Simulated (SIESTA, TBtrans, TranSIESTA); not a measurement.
# Transport through Pd(111) with the stacking steps - -, part 2 of 2

Aim: how much does the transmission of Pd(111) with the stacking steps - - hang on the level of theory, and what does each level cost? The current runs along the third cell vector; the first and last atoms are layers of the leads.

SIESTA 5.4.2, TranSIESTA 5.4.2 and TBtrans 5.4.2; PBE, numerical atomic orbitals (DZP), PseudoDojo norm-conserving files converted to PSML; other levels are named step by step (the session's first sound run).

So far, conductance (G₀): step 4 (T(E) at 0 V, case PBE, DZP) 0.928; step 6 (T(E) at 0 V, case basis DZ) 0.903; step 8 (T(E) at 0 V, case two zetas on s and p semicore shells) 0.942.

In doubt: a PseudoDojo file used here is known to give poor structures and forces (steps 13, 14), which bears on pressures, cells, forces and phonons.

## (10) Self-consistent junction, 0 V, case functional LDA

This step: LDA, numerical atomic orbitals (DZP), PseudoDojo norm-conserving files converted to PSML; open system by non-equilibrium Green functions (TranSIESTA 5.4.2).

Changed here: functional LDA. The functional moves the levels of the channel against the Fermi level. The electrode was run again at this level first.

DEV.fdf

```
SystemLabel DEV
NumberOfAtoms 16
NumberOfSpecies 1
%block ChemicalSpeciesLabel
  1 46 Pd
%endblock ChemicalSpeciesLabel
LatticeConstant 1.0 Ang
%block LatticeVectors
  2.786001 0.000000 0.000000
  1.393000 2.412747 0.000000
  0.000000 0.000000 36.396161
%endblock LatticeVectors
AtomicCoordinatesFormat Ang
%block AtomicCoordinatesAndAtomicSpecies
  0.000000 0.000000 1.137380 1
  1.393000 0.804249 3.412140 1
  2.786001 1.608498 5.686900 1
  0.000000 0.000000 7.961660 1
  1.393000 0.804249 10.236420 1
  2.786001 1.608498 12.511180 1
  1.393000 0.804249 14.785940 1
  0.000000 0.000000 17.060700 1
  1.393000 0.804249 19.335461 1
  2.786001 1.608498 21.610221 1
  0.000000 0.000000 23.884981 1
  1.393000 0.804249 26.159741 1
  2.786001 1.608498 28.434501 1
  0.000000 0.000000 30.709261 1
  1.393000 0.804249 32.984021 1
  2.786001 1.608498 35.258781 1
%endblock AtomicCoordinatesAndAtomicSpecies
XC.Functional LDA
XC.Authors PW92
PAO.BasisSize DZP
PAO.EnergyShift 0.01 Ry
PAO.SplitNorm 0.15
Mesh.Cutoff 300 Ry
ElectronicTemperature 300 K
Spin non-polarized
MaxSCFIterations 200
SCF.MustConverge true
SCF.DM.Tolerance 0.002
SCF.H.Tolerance 0.03 eV
TS.SCF.DM.Tolerance 0.0001
TS.SCF.H.Tolerance 2.205e-04 Ry
SCF.Mixer.Method Pulay
SCF.Mixer.Weight 0.05
SCF.Mixer.History 10
WriteMullikenPop 1
%block kgrid.MonkhorstPack
  10 0 0 0.0
  0 10 0 0.0
  0 0 2 0.0
%endblock kgrid.MonkhorstPack
%block TS.Elecs
  Left
  Right
%endblock TS.Elecs
%block TS.Elec.Left
  HS ELEC.TSHS
  DM-init bulk
  chemical-potential Left
  semi-inf-direction -A3
  electrode-position 1
  bulk true
  Eta 0.0001 eV
  Out-of-core true
  tbt.Out-of-core false
%endblock TS.Elec.Left
%block TS.Elec.Right
  HS ELEC.TSHS
  DM-init bulk
  chemical-potential Right
  semi-inf-direction +A3
  electrode-position end -1
  bulk true
  Eta 0.0001 eV
  Out-of-core true
  tbt.Out-of-core false
%endblock TS.Elec.Right
%block TS.ChemPots
  Left
  Right
%endblock TS.ChemPots
%block TS.ChemPot.Left
  mu V/2
  contour.eq
    begin
      C-Left
      T-Left
    end
%endblock TS.ChemPot.Left
%block TS.Contour.C-Left
  part circle
  from -110.0 eV + V/2 to -10 kT + V/2
  points 40
  method g-legendre
%endblock TS.Contour.C-Left
%block TS.Contour.T-Left
  part tail
  from prev to inf
  points 10
  method g-fermi
%endblock TS.Contour.T-Left
%block TS.ChemPot.Right
  mu -V/2
  contour.eq
    begin
      C-Right
      T-Right
    end
%endblock TS.ChemPot.Right
%block TS.Contour.C-Right
  part circle
  from -110.0 eV - V/2 to -10 kT - V/2
  points 40
  method g-legendre
%endblock TS.Contour.C-Right
%block TS.Contour.T-Right
  part tail
  from prev to inf
  points 10
  method g-fermi
%endblock TS.Contour.T-Right
TS.Elecs.Neglect.Principal true
TS.Contours.Eq.Pole 2.5 eV
%block TS.Contours.nEq
  neq
%endblock TS.Contours.nEq
%block TS.Contour.nEq.neq
  part line
  from -|V|/2 - 5 kT to |V|/2 + 5 kT
  delta 0.02 eV
  method mid-rule
%endblock TS.Contour.nEq.neq
Diag.ParallelOverK true
SaveElectrostaticPotential true
DM.UseSaveDM true
SolutionMethod transiesta
TS.Voltage 0 eV
TS.SCF.dQ.Converge false
TS.Contours.nEq.Eta 0.005 eV
```

Command:

```bash
$ OMP_NUM_THREADS=1 mpirun -n 4 siesta DEV.fdf > lda.scf0.out
```

Run time: 4.8 min. Hardware: 4 MPI ranks of Arm Neoverse V1, shared host; peak memory 0.98 GiB.

The open region is not held to a fixed charge; it ends 6.2e-4 electron over neutrality, which is small.

## (11) Transmission at zero bias, case functional LDA

This step: LDA, numerical atomic orbitals (DZP), PseudoDojo norm-conserving files converted to PSML; open system by non-equilibrium Green functions (TBtrans 5.4.2).

TBT.fdf

```
TS.Voltage 0 eV
%block TBT.k
  18 0 0 0.0
  0 18 0 0.0
  0 0 1 0.0
%endblock TBT.k
%block TBT.Contour.line
  from -1.02 eV to 1.02 eV
  delta 0.04 eV
  method mid-rule
%endblock TBT.Contour.line
TBT.T.Bulk true
TBT.DOS.Gf true
TBT.T.Eig 0
TBT.Elecs.Eta 0.0001 eV
%include DEV.fdf
```

Command:

```bash
$ OMP_NUM_THREADS=1 mpirun -n 4 tbtrans TBT.fdf > lda.tbt0.out
```

Run time: 53 s. Hardware: 4 MPI ranks; peak memory 0.2 GiB.

One spin. Table of transmission by energy, zero at the Fermi level:

```csv
energy (eV),transmission
-1.000,1.41
-0.920,1.39
-0.800,1.43
-0.720,1.52
-0.600,1.52
-0.520,1.54
-0.440,1.58
-0.320,1.73
-0.280,1.74
-0.240,1.71
-0.160,1.52
-0.040,1.04
0.000,0.948
0.040,0.868
0.160,0.595
0.240,0.444
0.320,0.427
0.440,0.501
0.520,0.507
0.600,0.514
0.720,0.520
0.800,0.527
0.920,0.535
1.000,0.541
```

The conductance is 0.958 G0, 3.3 % over that of the case PBE, DZP. Per area that is a resistance of 9.1e-4 Ω µm², or 0.303 fΩ m² once the contact resistance of the lead's 1.441 channels (thermal mean) is taken off.

## (12) Levels compared

This step: transmission of one junction over levels of basis, functional and code, with cost (SIESTA post-processed).

The levels are set side by side. They share one geometry, unless a row names other leads, so they differ by the settings that each row names.

Times from shared hosts. Ladder, by row:

```csv
level,program,"T at E_F, sum over listed spins",conductance (G0),r.m.s. of T(E) from the first row,"core-minutes, all zero-bias steps"
"PBE, DZP",TBtrans,0.9185,0.9281,0,27.64
basis DZ,TBtrans,0.8973,0.9027,0.06688,10.09
two zetas on s and p semicore shells,TBtrans,0.9375,0.9418,0.01344,56.36
functional LDA,TBtrans,0.9482,0.9584,0.02233,23.38
```

1e-10 stands for smaller values and for energies where a level's lead has no channel. Table of transmission by energy, zero at the Fermi level:

```csv
energy (eV),"PBE, DZP",basis DZ,two zetas on s and p semicore shells,functional LDA
-1.000,1.45,1.59,1.42,1.41
-0.920,1.40,1.54,1.38,1.39
-0.800,1.43,1.53,1.42,1.43
-0.680,1.55,1.67,1.55,1.54
-0.600,1.55,1.68,1.54,1.52
-0.520,1.54,1.62,1.53,1.54
-0.400,1.59,1.68,1.59,1.59
-0.280,1.73,1.76,1.74,1.74
-0.200,1.59,1.67,1.59,1.60
-0.120,1.34,1.30,1.35,1.37
0.000,0.919,0.897,0.938,0.948
0.120,0.666,0.663,0.667,0.670
0.200,0.483,0.477,0.495,0.489
0.280,0.407,0.402,0.411,0.414
0.400,0.444,0.453,0.464,0.475
0.520,0.507,0.502,0.504,0.507
0.600,0.512,0.513,0.514,0.514
0.680,0.516,0.517,0.517,0.517
0.800,0.521,0.516,0.528,0.527
0.920,0.529,0.515,0.533,0.535
1.000,0.535,0.517,0.539,0.541
```

## (13) The junction at zero bias: basis = "TZP"

This step: PBE, numerical atomic orbitals (TZP), PseudoDojo norm-conserving files converted to PSML; open system by non-equilibrium Green functions (TranSIESTA 5.4.2).

Changed here: basis TZP. A smaller basis is cheaper as a rule and a larger one more complete; the conductance shows what that is worth. The electrode was run again at this level first.

Changes to DEV.fdf since step 10:

```diff
@@ -31,5 +31,5 @@
 %endblock AtomicCoordinatesAndAtomicSpecies
-XC.Functional LDA
-XC.Authors PW92
-PAO.BasisSize DZP
+XC.Functional GGA
+XC.Authors PBE
+PAO.BasisSize TZP
 PAO.EnergyShift 0.01 Ry
```

Command:

```bash
$ OMP_NUM_THREADS=1 mpirun -n 4 siesta DEV.fdf > dzp.v0.scf0.out
```

The job ended after 6.9 min (4 MPI ranks; peak memory 1.2 GiB).

The open region is not held to a fixed charge; it ends 7.7e-4 electron over neutrality, which is small.

## (14) T(E) at 0 V: basis = "TZP"

This step: PBE, numerical atomic orbitals (TZP), PseudoDojo norm-conserving files converted to PSML; open system by non-equilibrium Green functions (TBtrans 5.4.2).

TBT.fdf is that of step 11.

Command:

```bash
$ OMP_NUM_THREADS=1 mpirun -n 4 tbtrans TBT.fdf > dzp.v0.tbt0.out
```

The job ended after 1.9 min (4 MPI ranks; peak memory 0.21 GiB).

One spin. The transmission by energy, zero at the Fermi level:

```csv
energy (eV),transmission
-1.000,1.45
-0.920,1.40
-0.880,1.40
-0.800,1.43
-0.720,1.53
-0.640,1.50
-0.600,1.55
-0.520,1.54
-0.440,1.61
-0.360,1.64
-0.320,1.65
-0.280,1.74
-0.240,1.68
-0.160,1.52
-0.120,1.33
-0.040,1.00
0.000,0.919
0.040,0.845
0.120,0.666
0.160,0.589
0.240,0.440
0.320,0.417
0.360,0.429
0.440,0.485
0.520,0.508
0.600,0.513
0.640,0.515
0.720,0.516
0.800,0.521
0.880,0.527
0.920,0.528
1.000,0.535
```

The conductance is 0.929 G0, within 0.5 % of that of the case PBE, DZP. Per area that is a resistance of 9.3e-4 Ω µm², or 0.307 fΩ m² once the contact resistance of the lead's 1.383 channels (thermal mean) is taken off.

## (15) Results

| Quantity | Value |
| --- | --- |
| conductance, PBE, DZP | 0.928 G₀ |
| conductance, basis DZ | 0.903 G₀ |
| conductance, two zetas on s and p semicore shells | 0.942 G₀ |
| conductance, functional LDA | 0.958 G₀ |
| conductance, basis TZP | 0.929 G₀ |

What this shows: The conductance is 0.928 G0 by PBE, DZP and spans 0.903 (basis DZ) to 0.958 G0 (functional LDA) over the 4 levels of the ladder counted here; side tests aren't counted. So the choice hardly matters here. In the case PBE, DZP the junction passes 67 % of what the lead's channels allow. Among rungs that give a conductance the cost spans 10 to 56 core-minutes on shared hosts, where costs within about 30 % count as alike and the number of cycles enters too; among the ladder's rungs the cheapest within 10 % of the conductance by PBE, DZP is basis DZ, a match at the Fermi level that need not hold over the whole curve. The geometry stands as built, unrelaxed. The transverse mesh and the energy step were not refined, so the conductance is not shown to be converged. TranSIESTA warns that the electrodes have fewer than the 20 k-points along the current that it recommends. Of the session's 18 records, 5 are not shown: repeated electrode runs and relaxations, cycles of the same form as earlier ones, some side tests of settings, or summaries that rest on unsound runs.

[Logs are printed without paths, hosts, clocks, repeated set-up lines and the standing remarks that a program may print on its own settings, such as how far it seeks lower states.]

[Hosts, paths, dates, database ids (printed as entryN), source tags and the programs' standing remarks are cut or masked in the printed files.]
